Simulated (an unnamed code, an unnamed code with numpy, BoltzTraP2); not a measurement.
# GeF2 (invented, started as fluorite): Seebeck coefficient, 900 K against p-type doping, fitted and tested on a withheld row

System: GeF2 (invented, started as fluorite), 1 Ge and 2 F in the cell, space group Fm-3m. Cell as run: a = 3.804, b = 3.804, c = 3.804 Å, angles 60.0, 60.0, 60.0°, 3 atoms. From the study “Carriers in GeF2 (invented, started as fluorite)”.

Method: DFT LDA, scalar-relativistic, plane waves, PAW (unnamed code). Settings shared by all rows: cutoff 420 eV. Semilocal functionals usually give gaps that are too small, and light masses that are too light along with them. Spin–orbit coupling is left out, which can shift and split bands of the heavier elements. The structure was built on a prototype and is not known to exist; its stability against other structures was not tested.

Boltzmann transport in rigid bands with a constant relaxation time, without phonon drag. Mean of the diagonal.

Computed values, one withheld:

```tsv
p-type doping (cm⁻³)	Seebeck coefficient, 900 K (μV/K)
1.000e17	?
1.000e18	937.9
3.000e18	843.3
1.000e19	739.5
3.000e19	644.8
1.000e20	541.0
3.000e20	446.1
1.000e21	341.4
```

Q: Choose a law, fit it, and give the withheld Seebeck coefficient, 900 K (p-type doping = 1.000e17 cm⁻³).

**Law.** For a non-degenerate semiconductor the Seebeck coefficient moves by (k/e) ln 10 = 198 μV/K for each decade of carriers, a straight line in log10 n. Only rows with |S| over 200 μV/K (a picked bound, near the onset of degeneracy) and past any maximum of |S| are used. In symbols, S = c0 + c1 log10 n, with Seebeck coefficient, 900 K in μV/K.

**Fit.** Least squares on 7 rows: the means are 19.4901 for log10 n and 642 for the value; the sums about the means are Sxx = 7.00091 and Sxy = -1391.39. So c1 = Sxy/Sxx = -198.744 and c0 = 642 − c1 × 19.4901 = 4515.55.

```tsv
p-type doping (cm⁻³)	log10 n	computed	fit	computed − fit
1.000e18	18	937.9	938.16	-0.26
3.000e18	18.477	843.3	843.36	-0.06
1.000e19	19	739.5	739.41	0.09
3.000e19	19.477	644.8	644.61	0.19
1.000e20	20	541.0	540.67	0.33
3.000e20	20.477	446.1	445.87	0.23
1.000e21	21	341.4	341.93	-0.53
```

The slope is -199 μV/K a decade, 100 % of the non-degenerate 198.

**Prediction.** At p-type doping = 1.000e17 cm⁻³, log10 n = 17, so the law predicts 1136.90 μV/K. The computed value is 1136.4 μV/K, 0.50 below the prediction (under 0.1 % of it). The row lies beyond the fitted rows, so this is an extrapolation. The miss is 1.8 times the rms residual of the fit, 0.28.

Wall times in the study that this comes from, which may hold more runs than are used here (unnamed code, LDA, GeF2, 3 atoms, cutoff 420 eV), all on 2 threads of Arm Neoverse V1, shared host:

| run | k-mesh | dense mesh | runs | wall time |
| --- | --- | --- | --- | --- |
| SCF | 6×6×6 | – | 1 | 0.49 s |
| cell relaxation | 8×8×8 | – | 3 | 1.6 to 5.4 s each |
| SCF, dense-mesh levels and bands, from a saved state | 8×8×8 | 18×18×18 | 1 | 3.6 s |
| SCF and states at listed k-points, from a saved state | 8×8×8 | – | 3 | 1.4 to 2.9 s each |

[Launcher and loader lines and one remark on files are left out of these logs.]

[Logs are printed without paths, hosts, clocks, repeated set-up lines and the standing remarks that a program may print on its own settings, such as how far it seeks lower states.]

[Hosts, paths, dates, database ids (printed as entryN), source tags and the programs' standing remarks are cut or masked in the printed files.]
